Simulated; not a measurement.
# 2H-ScCl2 monolayer in a perpendicular field, part 3 of 3

Wanted: the out-of-plane response of the 2H-ScCl2 monolayer. A positive field points along +c.

Plane-wave DFT, PBE-D3(BJ), built-in PAW.

So far. Step 7 (Single point, field -0.3 V/Å): The dipole is -0.0781 e·Å, and the gap 0.130 eV.

## (8) Response, atoms held

This step: plane-wave DFT, PBE-D3(BJ), built-in PAW; response to a field along the normal, atoms held.

The dipoles give the slope, and the difference of two potentials shows where the field is screened.

Numbers from this step:

* equivalent conductor thickness p/(ε₀AE): 4.489 Å
* distance between the outer atoms: 3.259 Å

The dipole of the cell by applied field:

```
applied field (V/Å)  dipole of the cell (e·Å)
             -0.300                   -0.0781
             -0.100                   -0.0260
              0.000                    1.7e-7
              0.100                    0.0260
              0.500                     0.130
```

The total moment stays at 0.984 μB for applied field from -0.3 to 0.5 V/Å.

Local field over the applied field, running mean. From the potentials at -0.1 and 0.1 V/Å; running mean over 2.5 Å. Local field over applied field against z:

```
z (Å)  local field over applied field
 4.13                           1.000
 4.43                           1.000
 4.87                           0.999
 5.17                           0.998
 5.61                           0.994
 5.91                           0.987
 6.20                           0.975
 6.64                           0.935
 6.94                           0.886
 7.23                           0.814
 7.68                           0.677
 7.97                           0.575
 8.42                           0.424
 8.71                           0.336
 9.01                           0.266
 9.45                           0.198
 9.74                           0.180
10.04                           0.177
10.48                           0.177
10.78                           0.177
11.22                           0.177
11.52                           0.180
11.81                           0.198
12.25                           0.266
12.55                           0.336
12.84                           0.424
13.29                           0.575
13.58                           0.677
14.03                           0.814
14.32                           0.886
14.62                           0.935
15.06                           0.975
15.35                           0.987
15.65                           0.994
16.09                           0.998
16.39                           0.999
16.83                           1.000
17.13                           1.000
```

Electrons, planar mean, per unit field. The induced electron density by z:

```
z (Å)  induced electron density (e/Å³ per V/Å)
 4.13                                   8.4e-7
 4.58                                   2.2e-6
 5.02                                   6.1e-6
 5.46                                   1.7e-5
 5.91                                   5.0e-5
 6.35                                   1.5e-4
 6.79                                   4.0e-4
 7.23                                  0.00105
 7.68                                  0.00239
 8.12                                  0.00372
 8.56                                  0.00242
 9.01                                  0.00103
 9.45                                  -1.4e-4
 9.89                                 -0.00137
10.33                                  -8.8e-5
10.92                                   8.9e-5
11.37                                  0.00137
11.81                                   1.4e-4
12.25                                 -0.00103
12.70                                 -0.00242
13.14                                 -0.00372
13.58                                 -0.00239
14.03                                 -0.00105
14.47                                  -4.0e-4
14.91                                  -1.5e-4
15.35                                  -5.0e-5
15.80                                  -1.7e-5
16.24                                  -6.1e-6
16.68                                  -2.2e-6
17.13                                  -8.4e-7
```

By hand: between -0.1 and 0.1 V/Å the dipole changes by 0.05201 e·Å, a slope of 0.2601 e·Å²/V. A perfect conductor of thickness t has p = ε₀AEt, so t = 180.95 × 0.2601 / 10.483 = 4.49 Å (e/ε₀ = 180.95 V·Å, A in Å²).

The induced dipole is that of a conductor 4.49 Å thick.

## (9) Varying the input

This step: plane-wave DFT, PBE-D3(BJ), built-in PAW.

A run with a changed input: it repeats the earlier run at 0.1 V/Å with kpoints.mp_grid.grid from [18, 18, 1] to [6, 6, 1] and scf.n_extra_bands to 1.

File input.yaml:

```yaml
crystal:
  lattice:
    - [3.4792177742, 0.0, 0.0]
    - [-1.7396088871, 3.0130909777, 0.0]
    - [0.0, 0.0, 21.2589735862]
  atoms:
    - { symbol: Cl, position: [0.3333333333, 0.6666666667, 0.4233506365], spin: 0.01 }
    - { symbol: Sc, position: [0.0, 0.0, 0.5], spin: 0.51 }
    - { symbol: Cl, position: [0.3333333333, 0.6666666667, 0.5766493635], spin: 0.01 }
magnetization:
  spin_polarized: true
kpoints:
  mp_grid: { grid: [6, 6, 1] }
  band_path:
    path: [[0, 0, 0], [0.5, 0, 0], [0.33333333, 0.33333333, 0], [0, 0, 0]]
    npoints: 16
hamiltonian:
  xc: pbe
  dispersion: d3bj
scf:
  occupations: { method: fermi_dirac, width: 0.05 }
  convergence: { dr2_threshold: 1.0e-10 }
  n_extra_bands: 1
efield:
  axis: 3
  dipole_correction: true
  ramp_position: 0.97
  ramp_width: 0.06
  amplitude: 0.1
output:
  write_potential: true
  write_density: true
  volumetric_format: npy
```

On the command line:

```sh
$ dft run input.yaml --threads 2 --pin off --max-ram 3072MiB --backend cpu --events-out ev --progress --plain --runs-dir out
```

Numbers of over 12 decimals in the logs are rounded to 6 here.

Output:

```text
Warning: the band count 14 (scf.n_extra_bands) hosts the net moment |M| = 0.5300 μB (N_el = 25) but caps the reachable moment at 2·n_bands − N_el = 3.0000 μB, below the 17 bands that the automatic rule leaves for it — a moment growing past the seed, or the majority channel's smearing tail, pins there with fewer empty majority states than that count leaves; raise or omit scf.n_extra_bands unless the cap is intended
[...]
Crystal: 3 atoms, lattice volume = 222.862 Å³
Basis set: ecut = 420 eV, 4325 PW (Γ)
Bands: 14, of which v1, the nominal top of the filled ones, is band 13 counted from 1 (12 counted from 0)
Symmetry: 6 space group operations
k-points: 7 of 36 (time reversal used)
[...]
Starting moments: Σ|m| = 0.53 μB on 3 of 3 sites
[...]
SCF iter   1: F=—  HF=-4300.027523 eV  |F-HF|=—  |Δ(HF+E_count)|=         —  Δρ=8.00e-3 (↑8.00e-3 ↓7.14e-3)  dr2=8.99e-1  dr2_m=2.17e-2  M=0.389 μB ∫|m|=0.400 μB  β_m=1.00  ethr=3.10e-3  p=0.030 e·Å  D=2.42e-2 V/Å  ΔV_dip=-0.51 eV  dr2_dipole=1.09e-4  V_vac-E_F(+/−)=5.73/4.35 eV  ⟨swp⟩=6.6  Hψ=1158  notcnv=0
[...]
SCF iter  16: F=-4301.144807 eV  HF=-4301.144807 eV  |F-HF|=2.36e-11  |Δ(HF+E_count)|=  1.55e-11  Δρ=2.70e-8 (↑2.70e-8 ↓2.55e-8)  dr2=2.26e-12  dr2_m=1.24e-13  M=0.976 μB ∫|m|=1.009 μB  ethr=1.00e-12  p=0.026 e·Å  D=2.11e-2 V/Å  ΔV_dip=-0.45 eV  dr2_dipole=3.21e-15  V_vac-E_F(+/−)=4.82/3.38 eV  ⟨swp⟩=1.3  Hψ=507  notcnv=0
SCF 1 converged in 16 iterations: F = -4301.144807 eV  dr2 = 2.26e-12
[...]
this state was not tested for a lower state beside it, because the mixer in use, unlike msr1, does not test its closes by its own steps (another_mixer; see scf.mixing.algorithm and scf.lower_state_search)
[...]
SCF converged after 16 iterations
Magnetization: 0.9761 μB (12.9880 up, 12.0120 down)
Absolute magnetization: 1.0081 μB (∫|ρ↑−ρ↓|, with the PAW one-centre terms)
[...]
Per-site moments (μB) at R_I (Å): [(0.014772, 1.066950), (0.505324, 1.066950), (0.014629, 1.066950)]
Free energy (F): -4301.144807 eV
[...]
Internal energy: -4301.141448 eV  (E = F + TS)
E sigma→0 (E₀):  -4301.143127 eV
Entropy (-TS):   -0.003359 eV (-1.120 meV/atom)
Fermi energy:    -0.583188 eV
Dipole field:    D = 0.021107 V/Å  (p = 0.025995 e·Å, saw-weighted, corrected)
Work function:   not extracted (applied field tilts the vacuum); planar V_es + V_field profile in the machine report
[...]
--- Band table (eV; the first three rows and the last of 14) ---
  k-point 0 ↑: bands = [... 9 lower, -5.0833, -4.7341, -4.7341, -0.6057, 0.4412]
  k-point 1 ↑: bands = [... 9 lower, -5.1282, -5.1095, -4.9658, -0.8913, 0.5145]
  k-point 2 ↑: bands = [... 9 lower, -5.3778, -5.2123, -5.1672, -1.3937, 0.9844]
  k-point 6 ↓: bands = [... 9 lower, -6.4343, -6.0754, -5.1863, 0.3076, 1.5492]
```

Run time: 4 s. Hardware: 2 threads of Intel Xeon 6975P-C (Granite Rapids), shared host; peak memory 0.56 GiB.

```
                     quantity  this run  earlier run  difference
dipole along the normal (e·Å)   0.02600      0.02601     -1.1e-5
      gap along the path (eV)    0.1226        0.129     -0.0064
            total moment (μB)    0.9761       0.9836     -0.0075
```

Nothing in the table moves by 0.01 in its unit (for the dipole 0.5 % and 5e-5 e·Å). The run took 16 SCF cycles against 14.

The change did no harm here.

## (10) The same run with other settings: efield.ramp_width = 0.04

Another changed input: it repeats the earlier run at 0.1 V/Å with efield.ramp_width from 0.06 to 0.04.

input.yaml: that of step 9 with these lines changed.

```diff
@@ -12,3 +12,3 @@
 kpoints:
-  mp_grid: { grid: [6, 6, 1] }
+  mp_grid: { grid: [18, 18, 1] }
   band_path:
@@ -22,3 +22,2 @@
   convergence: { dr2_threshold: 1.0e-10 }
-  n_extra_bands: 1
 efield:
@@ -27,3 +26,3 @@
   ramp_position: 0.97
-  ramp_width: 0.06
+  ramp_width: 0.04
   amplitude: 0.1
```

Output:

```text
[...]
Crystal: 3 atoms, lattice volume = 222.862 Å³
Basis set: ecut = 420 eV, 4325 PW (Γ)
Bands: 17, of which v1, the nominal top of the filled ones, is band 13 counted from 1 (12 counted from 0)
Symmetry: 6 space group operations
k-points: 37 of 324 (time reversal used)
[...]
Starting moments: Σ|m| = 0.53 μB on 3 of 3 sites
[...]
SCF iter   1: F=—  HF=-4300.106666 eV  |F-HF|=—  |Δ(HF+E_count)|=         —  Δρ=8.04e-3 (↑8.04e-3 ↓7.77e-3)  dr2=9.52e-1  dr2_m=3.85e-2  M=0.237 μB ∫|m|=0.247 μB  β_m=0.54  ethr=3.10e-3  p=0.030 e·Å  D=2.42e-2 V/Å  ΔV_dip=-0.51 eV  dr2_dipole=1.01e-4  V_vac-E_F(+/−)=5.68/4.30 eV  ⟨swp⟩=7.8  Hψ=7756  notcnv=0
[...]
SCF iter  14: F=-4301.144659 eV  HF=-4301.144659 eV  |F-HF|=2.36e-11  |Δ(HF+E_count)|=  3.06e-10  Δρ=4.77e-8 (↑4.77e-8 ↓4.18e-8)  dr2=1.15e-11  dr2_m=1.93e-12  M=0.984 μB ∫|m|=1.017 μB  ethr=1.00e-12  p=0.026 e·Å  D=2.11e-2 V/Å  ΔV_dip=-0.45 eV  dr2_dipole=2.31e-14  V_vac-E_F(+/−)=4.82/3.38 eV  ⟨swp⟩=1.8  Hψ=4160  notcnv=0
SCF 1 converged in 14 iterations: F = -4301.144659 eV  dr2 = 1.15e-11
[...]
SCF converged after 14 iterations
Magnetization: 0.9836 μB (12.9918 up, 12.0082 down)
Absolute magnetization: 1.0157 μB (∫|ρ↑−ρ↓|, with the PAW one-centre terms)
[...]
Per-site moments (μB) at R_I (Å): [(0.014982, 1.066950), (0.509228, 1.066950), (0.014851, 1.066950)]
Free energy (F): -4301.144659 eV
[...]
Internal energy: -4301.141792 eV  (E = F + TS)
E sigma→0 (E₀):  -4301.143225 eV
Entropy (-TS):   -0.002867 eV (-0.956 meV/atom)
Fermi energy:    -0.565076 eV
Dipole field:    D = 0.021115 V/Å  (p = 0.026006 e·Å, saw-weighted, corrected)
Work function:   not extracted (applied field tilts the vacuum); planar V_es + V_field profile in the machine report
[...]
--- Band table (eV; the first three rows and the last of 74) ---
  k-point 0 ↑: bands = [... 9 lower, -5.0686, -4.7189, -4.7189, -0.5936, 0.4539, 0.4539, 1.0492, 1.0492]
  k-point 1 ↑: bands = [... 9 lower, -5.0712, -4.7860, -4.7484, -0.6246, 0.4516, 0.4712, 1.0337, 1.0831]
  k-point 2 ↑: bands = [... 9 lower, -5.0794, -4.9549, -4.8310, -0.7214, 0.4650, 0.5249, 1.0151, 1.1770]
  k-point 36 ↓: bands = [... 9 lower, -6.4184, -6.0596, -5.1703, 0.3249, 1.5709, 1.8755, 2.2599, 2.3407]
```

Elapsed: 13 s, on 2 threads; peak memory 0.75 GiB.

Numbers from this step:

| Item | Value |
| --- | --- |
| energy at zero smearing | -4301.1432 eV |
| total moment | 0.9836 μB |
| site moments | 0.01498, 0.5092, 0.01485 μB |
| dipole along the normal | 0.02601 e·Å |
| gap along the path | 0.129 eV |
| gap, the smaller of path and mesh | 0.129 eV |

Deep bands are left out, so band numbers here count from the lowest band kept and differ from the log's. Electronic bands along the path, in eV, zero at the Fermi level of the run, which the smearing sets inside the gap; # counts the bands kept:

```
  point  up #7  up #8  up #9  up #10  down #7  down #8  down #9  down #10
      Γ  -0.03   1.02   1.02    1.61     0.83     1.68     1.68      1.87
halfway  -0.59   1.29   1.40    1.72     0.42     1.95     1.98      2.08
      M  -0.95   1.95   2.03    2.10     0.10     2.38     2.68      2.71
halfway  -0.61   1.61   2.16    2.28     0.46     2.42     2.53      2.67
      K  -0.22   1.31   2.19    2.22     0.89     2.14     2.44      2.83
halfway  -0.60   1.16   1.70    1.83     0.44     1.81     2.08      2.40
      Γ  -0.03   1.02   1.02    1.61     0.83     1.68     1.68      1.87
```

```
                     quantity  this run  earlier run  difference
dipole along the normal (e·Å)   0.02601      0.02601     -3.4e-7
      gap along the path (eV)     0.129        0.129           0
            total moment (μB)    0.9836       0.9836     -8.1e-9
```

Nothing in the table moves by 0.01 in its unit (for the dipole 0.5 % and 5e-5 e·Å).

## (11) Results

```
gap without field                          : 0.129 eV
ionisation energy, upper face              : 4.14 eV
electron affinity, upper face              : 4.01 eV
equivalent conductor thickness, atoms held : 4.49 Å
```

What this shows: The induced dipole equals that of a perfect conductor 4.49 Å thick, while the outer atoms lie 3.26 Å apart; an out-of-plane ε follows only once a thickness t is chosen, by 1 − 1/ε = 4.49 Å / t. The gap stays within 0.01 eV of 0.13 eV over the fields run, up to 0.5 V/Å in size. Semilocal functionals give gaps that are too small, and excitons are not included. The magnetic order is the one reached from the typed start; other orders were not compared.

[Logs are printed without paths, hosts, clocks, repeated set-up lines and the standing remarks that a program may print on its own settings, such as how far it seeks lower states.]

[Hosts, paths, dates, database ids (printed as entryN), source tags and the programs' standing remarks are cut or masked in the printed files.]

[Maps of the electrostatic potential energy from the program leave out the sawtooth potential of an applied field or a dipole correction, so their vacuum need not be flat; planar profiles and work functions include it.]
